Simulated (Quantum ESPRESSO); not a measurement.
**ZrO2, fluorite: band edges under a change of volume**

How fast do the gaps move when the cell is scaled evenly? The symmetry of the cell is held, so distortions that would lower it, which this phase may prefer, aren't tested.

Calculated with Quantum ESPRESSO 7.5, PBEsol, GBRV 1.5 ultrasoft potentials, cutoff 680 eV, Fermi–Dirac smearing 0.02 eV, k-mesh 9×9×9, no spin polarisation, no spin-orbit coupling.

Reference cell, relaxed at zero pressure with PBEsol (Fm-3m): a = 3.5804 Å, b = 3.5804 Å, c = 3.5804 Å, α = 60.00°, β = 60.00°, γ = 60.00°.

```csv
atom,x,y,z
Zr,0.0000,0.0000,0.0000
O,0.2500,0.2500,0.2500
O,0.7500,0.7500,0.7500
```

Levels are read on the k-mesh and along lines from Γ to X = (0.5, 0, 0.5), L = (0.5, 0.5, 0.5), K = (0.375, 0.375, 0.75) and W = (0.5, 0.25, 0.75) in the reciprocal basis of this cell (the letters only name these points), and count from the highest filled level.

```
ln(V/V0)  gap (eV)  direct gap at Γ (eV)
 −0.0619     3.493                 4.063
 −0.0202     3.388                 3.942
  0.0000     3.335                 3.882
  0.0198     3.283                 3.823
  0.0392     3.232                 3.764
  0.0583     3.180                 3.706
```

**Question.** Fit the direct gap at Γ and give it at ln(V/V0) = −0.0408, a row left out above.

A straight line through the 6 rows: the means are 0.005867 for ln(V/V0) and 3.8633 for the level, Σ(Δx)² = 0.009361 and ΣΔxΔy = −0.02781, so the slope is −0.02781/0.009361 = −2.9713 and the intercept 3.8633 − (−2.9713)(0.005867) = 3.8808.

The slope is the volume deformation potential of this gap, −2.97 eV, as a mean over the range. The line gives 4.002 eV. The run itself gives 4.002 eV, so the estimate misses by 0.000 eV, a rounding's worth.

The gap lies below the direct one at Γ in every row. Semilocal functionals give gaps that are too small, and the error differs from valley to valley, so the order of close valleys can be wrong too.

Wall times in the study that this comes from, which may hold more runs than are used here (Quantum ESPRESSO's pw.x, PBEsol, ZrO2, 3 atoms, k-mesh 9×9×9, cutoff 680.3 eV), all on 4 MPI ranks of Arm Neoverse V2, shared host:

| run | runs | wall time |
| --- | --- | --- |
| cell relaxation | 1 | 8.7 s |
| relaxation of atoms, bands at fixed density and linear response | 7 | 34 to 40 s each |

[Logs are printed without paths, hosts, clocks, repeated set-up lines and the standing remarks that a program may print on its own settings, such as how far it seeks lower states.]
